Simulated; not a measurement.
# The 1T-ZrSe2 bilayer (AA) between two gates, part 3 of 3

Aim: screening and gap of the neutral 1T-ZrSe2 bilayer (AA) between oppositely charged gates.

Plane-wave DFT, PBE-D3(BJ), built-in PAW.

So far, gap along the path (eV): step 3 (gated layer, displacement field 0, start network) 0.267; step 4 (displacement field 0.905 V/nm) 0.252; step 5 (displacement field 1.81 V/nm) 0.215; step 6 (displacement field 2.71 V/nm) 0.168.

### Step 7. Gated layer, displacement field 3.62 V/nm

Contents of input.yaml:

```yaml
crystal:
  lattice:
    - [3.7449177902, 0.0, 0.0]
    - [-1.8724588951, 3.2431939414, 0.0]
    - [0.0, 0.0, 49.2492035731]
  atoms:
    - { symbol: Se, position: [0.6666666667, 0.3333333333, 0.4060979376] }
    - { symbol: Zr, position: [0.0, 0.0, 0.4385575567] }
    - { symbol: Se, position: [0.3333333333, 0.6666666667, 0.4709377224] }
    - { symbol: Se, position: [0.6666666667, 0.3333333333, 0.5290622776] }
    - { symbol: Zr, position: [0.0, 0.0, 0.5614424433] }
    - { symbol: Se, position: [0.3333333333, 0.6666666667, 0.5939020624] }
  periodic: [true, true, false]
  symmetry: { detect: true }
kpoints:
  mp_grid: { grid: [24, 24, 1] }
  band_path:
    path: [[0, 0, 0], [0.5, 0, 0], [0.33333333, 0.33333333, 0], [0, 0, 0]]
    npoints: 16
hamiltonian:
  xc: pbe
  dispersion: d3bj
scf:
  occupations: { method: fermi_dirac, width: 0.02585 }
  convergence: { dr2_threshold: 1.0e-10 }
output:
  forces: true
  eigenvalues: true
  dos: { projected: true, e_range: [-3, 3], de: 0.01 }
  write_potential: true
  write_density: true
  volumetric_format: npy
  elf: true
external_charges:
  - { charge: 0, barrier: 10, axis: 3, height: 32.749, sigma: 0.25 }
  - { charge: -0.024291, axis: 3, height: 34.249, sigma: 0.5 }
  - { charge: 0, barrier: 10, axis: 3, height: 16.5, sigma: 0.25 }
  - { charge: 0.024291, axis: 3, height: 15.0, sigma: 0.5 }
```

On the command line:

```console
dft run input.yaml --threads 4 --pin off --max-ram 8192MiB --backend cpu --events-out ev --progress --plain --runs-dir out
```

Numbers of over 12 decimals in the logs are rounded to 6 here.

What it wrote:

```text
[...]
Crystal: 6 atoms, lattice volume = 598.156 Å³
Basis set: ecut = 420 eV, 11709 PW (Γ), exchange–correlation on 54×54×720 points (8 copies of the dense FFT grid, shifted against one another)
Bands: 53, of which v1, the nominal top of the filled ones, is band 44 counted from 1 (43 counted from 0)
Symmetry: 6 space group operations
k-points: 61 of 576 (time reversal used)
[...]
--- Band table (eV; the first three rows and the last of 61) ---
  k-point 0: bands = [... 40 lower, -5.6733, -5.6733, -5.3970, -5.3970, -4.5198, -4.5198, -4.2817, -4.2817, ... 5 higher]
  k-point 1: bands = [... 40 lower, -5.8411, -5.7531, -5.5754, -5.4754, -4.4794, -4.4352, -4.2406, -4.1961, ... 5 higher]
  k-point 2: bands = [... 40 lower, -6.0369, -5.9377, -5.9191, -5.6572, -4.4572, -4.2351, -4.2195, -3.9957, ... 5 higher]
  k-point 60: bands = [... 40 lower, -7.8103, -7.6078, -7.5321, -7.3656, -3.7022, -3.4629, -3.3023, -3.2750, ... 5 higher]
[key lines of the parts left out:]
SCF converged after 16 iterations
Free energy (F): -30254.034595 eV
Fermi energy:    -5.353857 eV
```

The job ended after 77 s (4 threads of Intel Xeon Platinum 8488C (Sapphire Rapids), shared host; peak memory 2.2 GiB; 5 min of CPU time).

The gap, the smaller of path and mesh, is 0.121 eV.

### Step 8. Gated layer, displacement field -1.81 V/nm

Edit input.yaml of step 7 so:

```diff
@@ -35,4 +35,4 @@
   - { charge: 0, barrier: 10, axis: 3, height: 32.749, sigma: 0.25 }
-  - { charge: -0.024291, axis: 3, height: 34.249, sigma: 0.5 }
+  - { charge: 0.012145, axis: 3, height: 34.249, sigma: 0.5 }
   - { charge: 0, barrier: 10, axis: 3, height: 16.5, sigma: 0.25 }
-  - { charge: 0.024291, axis: 3, height: 15.0, sigma: 0.5 }
+  - { charge: -0.012145, axis: 3, height: 15.0, sigma: 0.5 }
```

What it wrote:

```text
[...]
Crystal: 6 atoms, lattice volume = 598.156 Å³
Basis set: ecut = 420 eV, 11709 PW (Γ), exchange–correlation on 54×54×720 points (8 copies of the dense FFT grid, shifted against one another)
Bands: 53, of which v1, the nominal top of the filled ones, is band 44 counted from 1 (43 counted from 0)
Symmetry: 6 space group operations
k-points: 61 of 576 (time reversal used)
[...]
--- Band table (eV; the first three rows and the last of 61) ---
  k-point 0: bands = [... 40 lower, -5.6205, -5.6205, -5.4396, -5.4396, -4.4590, -4.4590, -4.3340, -4.3340, ... 5 higher]
  k-point 1: bands = [... 40 lower, -5.7898, -5.7009, -5.6184, -5.5175, -4.4186, -4.3744, -4.2926, -4.2481, ... 5 higher]
  k-point 2: bands = [... 40 lower, -6.0540, -5.9378, -5.8865, -5.6983, -4.3960, -4.2716, -4.1740, -4.0479, ... 5 higher]
  k-point 60: bands = [... 40 lower, -7.7898, -7.6239, -7.5869, -7.3850, -3.6417, -3.5147, -3.2621, -3.2446, ... 5 higher]
[key lines of the parts left out:]
SCF converged after 16 iterations
Free energy (F): -30254.061154 eV
Fermi energy:    -5.348065 eV
```

Elapsed: 76 s, on 4 threads; peak memory 2.2 GiB; 5 min of CPU time.

The gap, the smaller of path and mesh, is 0.215 eV.

### Step 9. The series together

This step: plane-wave DFT, PBE-D3(BJ), built-in PAW; response to a displacement field between two gates.

The potential behind each gate is read from every run and counted from the uncharged case.

This step gave:

- electrostatic distance between the gates: 8.618 Å
- geometric distance between the gates: 19.25 Å

Electron's potential behind the upper gate less behind the lower, less the value without field. Table of step of the electron's potential energy between the gates by displacement field D/eps0:

| displacement field D/eps0 (V/nm) | step of the electron's potential energy between the gates (eV) |
| --- | --- |
| -1.81 | -1.56 |
| 0.00 | 0 |
| 0.90 | 0.782 |
| 1.81 | 1.56 |
| 2.71 | 2.34 |
| 3.62 | 3.11 |

The smaller of the gaps on the path and on the k-mesh, counted as 0 under 0.03 eV. The gap by displacement field D/eps0:

| displacement field D/eps0 (V/nm) | gap (eV) |
| --- | --- |
| -1.81 | 0.215 |
| 0.00 | 0.267 |
| 0.90 | 0.252 |
| 1.81 | 0.215 |
| 2.71 | 0.168 |
| 3.62 | 0.121 |

By hand: 3.62 V/nm over the 19.25 Å between the sheets would give 6.97 V in vacuum; the run has 3.11 V, as over 8.61 Å.

### Step 10. Varying the input

This step: plane-wave DFT, PBE-D3(BJ), built-in PAW.

An input spoilt on purpose, to show how the run answers: it repeats the earlier run at 0.905 V/nm with scf.mixing to algorithm: broyden, beta: 0.95, ndim: 1, preconditioner: none, and scf.max_iter set to 75.

input.yaml, the sections that differ from step 8:

```yaml
scf:
  occupations: { method: fermi_dirac, width: 0.02585 }
  convergence: { dr2_threshold: 1.0e-10 }
  mixing: { algorithm: broyden, beta: 0.95, ndim: 1, preconditioner: none }
  max_iter: 75
output:
  forces: true
  eigenvalues: true
  write_potential: true
  write_density: true
  volumetric_format: npy
external_charges:
  - { charge: 0, barrier: 10, axis: 3, height: 32.749, sigma: 0.25 }
  - { charge: -0.006073, axis: 3, height: 34.249, sigma: 0.5 }
  - { charge: 0, barrier: 10, axis: 3, height: 16.5, sigma: 0.25 }
  - { charge: 0.006073, axis: 3, height: 15.0, sigma: 0.5 }
# crystal, kpoints, hamiltonian: as in step 8
```

What it wrote:

```text
Engine: dft, x86_64-unknown-linux-gnu
Pseudopotentials: kind: paw
Pseudopotential: Se, paw, valence charge 16, recommended cutoff 420 eV (normal), Se.paw
Pseudopotential: Zr, paw, valence charge 12, recommended cutoff 420 eV (normal), Zr.paw
Functional definition: PBE
  parameter kappa = 0.804
  parameter beta = 0.066725
  exchange = pbe_x(kappa = kappa, mu = beta*pi^2/3)
  correlation = pbe_c(beta = beta)
Crystal: 6 atoms, lattice volume = 598.156 Å³
Basis set: ecut = 420 eV, 11709 PW (Γ), exchange–correlation on 54×54×720 points (8 copies of the dense FFT grid, shifted against one another)
Bands: 53, of which v1, the nominal top of the filled ones, is band 44 counted from 1 (43 counted from 0)
Symmetry: 6 space group operations
k-points: 61 of 576 (time reversal used)
Non-local potential: Se, projectors of the file, l = 0: 2, l = 1: 2, l = 2: 3, l = 3: 1
Non-local potential: Zr, projectors of the file, l = 0: 3, l = 1: 2, l = 2: 2, l = 3: 2
PAW form: soft (Blöchl's): semilocal exchange-correlation on the pseudo side does not see the compensation charge
PAW one-centre angular grid: Se, 590 points (default); XC on 64 Gauss nodes
PAW one-centre angular grid: Zr, 590 points (default); XC on 64 Gauss nodes
Initial density: superposition of atomic densities (neutral atoms: chi_scale 0, normalization atom, screened)
Initial wavefunctions: pseudopotential atomic-orbital guess
Functional: x = pbe(κ = 0.804, μ = 0.219515), c = pbe(β = 0.066725)
SCF iter   1: F=—  HF=-30254.994418 eV  |F-HF|=—  |Δ(HF+E_count)|=         —  Δρ=1.92e-2  dr2=3.28e0  ethr=3.10e-3  ⟨swp⟩=13.2  Hψ=17194  notcnv=0  defer=1
SCF iter   2: F=—  HF=-30256.478040 eV  |F-HF|=—  |Δ(HF+E_count)|=    1.48e0  Δρ=3.14e-2  dr2=1.63e1  ethr=3.10e-3  ⟨swp⟩=4.9  Hψ=8812  notcnv=0  defer=183  κ⁻¹=1.0e0(r=1)
SCF iter   3: F=—  HF=-30264.985236 eV  |F-HF|=—  |Δ(HF+E_count)|=    8.51e0  Δρ=5.54e-2  dr2=1.04e3  ethr=3.10e-3  ⟨swp⟩=7.4  Hψ=12078  notcnv=0  defer=159  κ⁻¹=1.0e0(r=1)
SCF iter   4: F=—  HF=-30278.031241 eV  |F-HF|=—  |Δ(HF+E_count)|=    1.30e1  Δρ=6.34e-2  dr2=8.18e1  ethr=3.10e-3  ⟨swp⟩=9.2  Hψ=11627  notcnv=0  defer=189  κ⁻¹=1.0e0(r=1)
SCF iter   5: F=—  HF=-30750.514624 eV  |F-HF|=—  |Δ(HF+E_count)|=    4.72e2  Δρ=2.33e-1  dr2=1.17e4  ethr=3.10e-3  ⟨swp⟩=23.9  Hψ=40530  notcnv=2  defer=505  κ⁻¹=1.0e0(r=1)
SCF iter   6: F=—  HF=-30675.531997 eV  |F-HF|=—  |Δ(HF+E_count)|=    7.50e1  Δρ=2.26e-1  dr2=9.52e3  ethr=3.10e-3  ⟨swp⟩=29.5  Hψ=58028  notcnv=0  defer=389  κ⁻¹=1.0e0(r=1)
SCF iter   7: F=—  HF=-31592.368647 eV  |F-HF|=—  |Δ(HF+E_count)|=    9.17e2  Δρ=4.51e-1  dr2=1.10e4  ethr=3.10e-3  ⟨swp⟩=34.2  Hψ=75789  notcnv=0  defer=408  κ⁻¹=1.0e0(r=1)
SCF iter   8: F=—  HF=-64347.268149 eV  |F-HF|=—  |Δ(HF+E_count)|=    3.28e4  Δρ=1.20e0  dr2=1.54e5  ethr=3.10e-3  ⟨swp⟩=46.0  Hψ=206261  notcnv=2595  defer=525  κ⁻¹=1.0e0(r=1)
SCF iter   9: F=—  HF=-63234.348348 eV  |F-HF|=—  |Δ(HF+E_count)|=    1.11e3  Δρ=1.22e0  dr2=2.36e5  ethr=3.10e-3  ⟨swp⟩=46.0  Hψ=227789  notcnv=2682  defer=551  κ⁻¹=1.0e0(r=1)
[...]
WARN: SCF iteration 10: the Harris–Foulkes energy stands at -1.4191e5 eV, against -30254.9944 eV at iteration 1 (that of least residual so far), and has stood under the runaway watch's bar for 3 iterations running; the SCF is not ended for it (`scf.max_iter` in the input reference has the rule and what to try)
[...]
SCF iter  15: F=—  HF=-136369.975777 eV  |F-HF|=—  |Δ(HF+E_count)|=    9.83e4  Δρ=1.77e0  dr2=1.81e5  ethr=3.10e-3  ⟨swp⟩=46.0  Hψ=211496  notcnv=2692  defer=541  κ⁻¹=1.0e0(r=1)
SCF iter  16: F=—  HF=-58695.035889 eV  |F-HF|=—  |Δ(HF+E_count)|=    7.77e4  Δρ=1.01e0  dr2=1.29e5  ethr=3.10e-3  ⟨swp⟩=46.0  Hψ=167913  notcnv=2382  defer=562  κ⁻¹=1.0e0(r=1)
SCF iter  17: F=—  HF=-348961.237437 eV  |F-HF|=—  |Δ(HF+E_count)|=    2.90e5  Δρ=2.18e0  dr2=3.98e5  ethr=3.10e-3  ⟨swp⟩=46.0  Hψ=206183  notcnv=2680  defer=553  κ⁻¹=1.0e0(r=1)
SCF iter  18: F=—  HF=-89723.715268 eV  |F-HF|=—  |Δ(HF+E_count)|=    2.59e5  Δρ=1.14e0  dr2=1.61e5  ethr=3.10e-3  ⟨swp⟩=46.0  Hψ=162584  notcnv=2441  defer=551  κ⁻¹=1.0e0(r=1)
```

Elapsed: 10 min, on 4 threads; peak memory 1.9 GiB.

Residual by cycle:

cycle, log10 residual and a bar:
```
        1        0.5 
        3        3.0 ###############
        4        1.9 #########
        6        4.0 #####################
        7        4.0 ######################
        9        5.4 ##############################
       10        5.2 #############################
       12        5.2 #############################
       13        4.7 ##########################
       15        5.3 #############################
       16        5.1 ############################
       18        5.2 #############################
```

The run was cut off at its time limit.

After 18 cycles the residual stands at 1.6e5.

The fault put into the input: mixing far too strong.

### Step 11. Varying the input: basis.ecutwfc = "800 eV" and basis.xc_grid = 2

Another changed input: it repeats the earlier run at 0.905 V/nm with basis.ecutwfc to 800 eV and basis.xc_grid to 2.

Edit input.yaml of step 10 so:

```diff
@@ -25,4 +25,2 @@
   convergence: { dr2_threshold: 1.0e-10 }
-  mixing: { algorithm: broyden, beta: 0.95, ndim: 1, preconditioner: none }
-  max_iter: 75
 output:
@@ -38 +36,4 @@
   - { charge: 0.006073, axis: 3, height: 15.0, sigma: 0.5 }
+basis:
+  ecutwfc: "800 eV"
+  xc_grid: 2
```

What it wrote:

```text
[...]
Crystal: 6 atoms, lattice volume = 598.156 Å³
Basis set: ecut = 800 eV, 30785 PW (Γ), exchange–correlation on 72×72×960 points (8 copies of the dense FFT grid, shifted against one another)
Bands: 53, of which v1, the nominal top of the filled ones, is band 44 counted from 1 (43 counted from 0)
Symmetry: 6 space group operations
k-points: 61 of 576 (time reversal used)
[...]
SCF iter   1: F=—  HF=-30254.997585 eV  |F-HF|=—  |Δ(HF+E_count)|=         —  Δρ=1.92e-2  dr2=3.29e0  ethr=3.10e-3  ⟨swp⟩=13.5  Hψ=17559  notcnv=0
[...]
SCF iter  16: F=-30254.070955 eV  HF=-30254.070955 eV  |F-HF|=6.55e-11  |Δ(HF+E_count)|=  9.46e-11  Δρ=5.08e-8  dr2=9.45e-11  ethr=1.00e-12  ⟨swp⟩=23.9  Hψ=25080  notcnv=0
SCF 1 converged in 16 iterations: F = -30254.070955 eV  dr2 = 9.45e-11
[...]
SCF converged after 16 iterations
Free energy (F): -30254.070955 eV
[...]
Internal energy: -30254.070917 eV  (E = F + TS)
E sigma→0 (E₀):  -30254.070936 eV
Entropy (-TS):   -0.000037 eV (-0.006 meV/atom)
Fermi energy:    -5.346626 eV
[...]
--- Forces (eV/Å), atoms and charges each counted from 1 ---
  atom   1  Se     0.00000000     0.00000000    -0.00628974
  atom   2  Zr     0.00000000    -0.00000000     0.02478910
  atom   3  Se     0.00000000    -0.00000000    -0.01282934
  atom   4  Se     0.00000000     0.00000000    -0.00929512
  atom   5  Zr     0.00000000     0.00000000     0.02577073
  atom   6  Se     0.00000000    -0.00000000    -0.02144622
  external charge   1     0.00000000     0.00000000     0.00587093
  external charge   2     0.00000000     0.00000000    -0.00027486
  external charge   3     0.00000000     0.00000000    -0.00656860
  external charge   4     0.00000000     0.00000000     0.00027460
  max |Σ_I F_I| component, the external charges' with the atoms': 1.50e-6 eV/Å
--- Band table (eV; the first three rows and the last of 61) ---
  k-point 0: bands = [... 40 lower, -5.6006, -5.6006, -5.4568, -5.4568, -4.4278, -4.4278, -4.3627, -4.3627, ... 5 higher]
  k-point 1: bands = [... 40 lower, -5.7699, -5.6814, -5.6362, -5.5343, -4.3878, -4.3436, -4.3209, -4.2764, ... 5 higher]
  k-point 2: bands = [... 40 lower, -6.0604, -5.9433, -5.8677, -5.7145, -4.3646, -4.3005, -4.1429, -4.0765, ... 5 higher]
  k-point 60: bands = [... 40 lower, -7.7875, -7.6271, -7.6090, -7.3909, -3.6113, -3.5425, -3.2473, -3.2378, ... 5 higher]
```

It took 3.2 min on 4 threads; peak memory 4.3 GiB.

This step gave:

- gap along the path: 0.2518 eV
- smallest direct gap along the path: 1.029 eV
- gap, the smaller of path and mesh: 0.2518 eV
- potential beyond the upper barrier and gate, less the barrier, from the Fermi level: 5.737 eV

The electronic bands at the labelled points (eV, zero at the Fermi level of the run, which the smearing sets inside the gap):

| point | band 41 | band 42 | band 43 | band 44 | band 45 | band 46 | band 47 | band 48 |
| --- | --- | --- | --- | --- | --- | --- | --- | --- |
| Γ | -0.25 | -0.25 | -0.11 | -0.11 | 0.92 | 0.92 | 0.98 | 0.98 |
| halfway | -1.28 | -1.24 | -1.06 | -0.83 | 0.58 | 0.67 | 2.03 | 2.12 |
| M | -2.09 | -1.40 | -1.36 | -1.12 | 0.14 | 0.28 | 2.49 | 2.56 |
| halfway | -2.46 | -2.16 | -1.92 | -1.65 | 0.93 | 1.14 | 2.42 | 2.48 |
| K | -2.44 | -2.28 | -2.26 | -2.04 | 1.74 | 1.80 | 2.10 | 2.11 |
| halfway | -1.97 | -1.92 | -1.17 | -0.99 | 1.13 | 1.26 | 1.53 | 1.73 |
| Γ | -0.25 | -0.25 | -0.11 | -0.11 | 0.92 | 0.92 | 0.98 | 0.98 |

| quantity | this run | earlier run | difference |
| --- | --- | --- | --- |
| gap along the path (eV) | 0.2518 | 0.2518 | 5.2e-5 |
| smallest direct gap along the path (eV) | 1.029 | 1.029 | 1.0e-4 |
| potential beyond the upper barrier and gate, less the barrier, from the Fermi level (eV) | 5.737 | 5.737 | 0 |

Nothing in the table moves by 0.01 in its unit.

### Step 12. Outcome

| Quantity | Value |
| --- | --- |
| gap with uncharged gates | 0.267 eV |
| electrostatic distance between the gates | 8.62 Å |
| geometric distance between the gates | 19.2 Å |
| gap at 3.62 V/nm | 0.121 eV |

What this shows: The gap goes from 0.27 to 0.12 eV at 3.6 V/nm. The layers screen the field: the voltage is that of a vacuum gap 10.6 Å narrower than the real distance. The gates are charged sheets behind model barriers, not atoms. Gaps are the smaller of those on the path and on the mesh; band edges between these points would make them smaller still. Spin-orbit coupling is left out.

[Logs are printed without paths, hosts, clocks, repeated set-up lines and the standing remarks that a program may print on its own settings, such as how far it seeks lower states.]

[Hosts, paths, dates, database ids (printed as entryN), source tags and the programs' standing remarks are cut or masked in the printed files.]

[Maps of the electrostatic potential energy from the program leave out the sawtooth potential of an applied field or a dipole correction, so their vacuum need not be flat; planar profiles and work functions include it.]
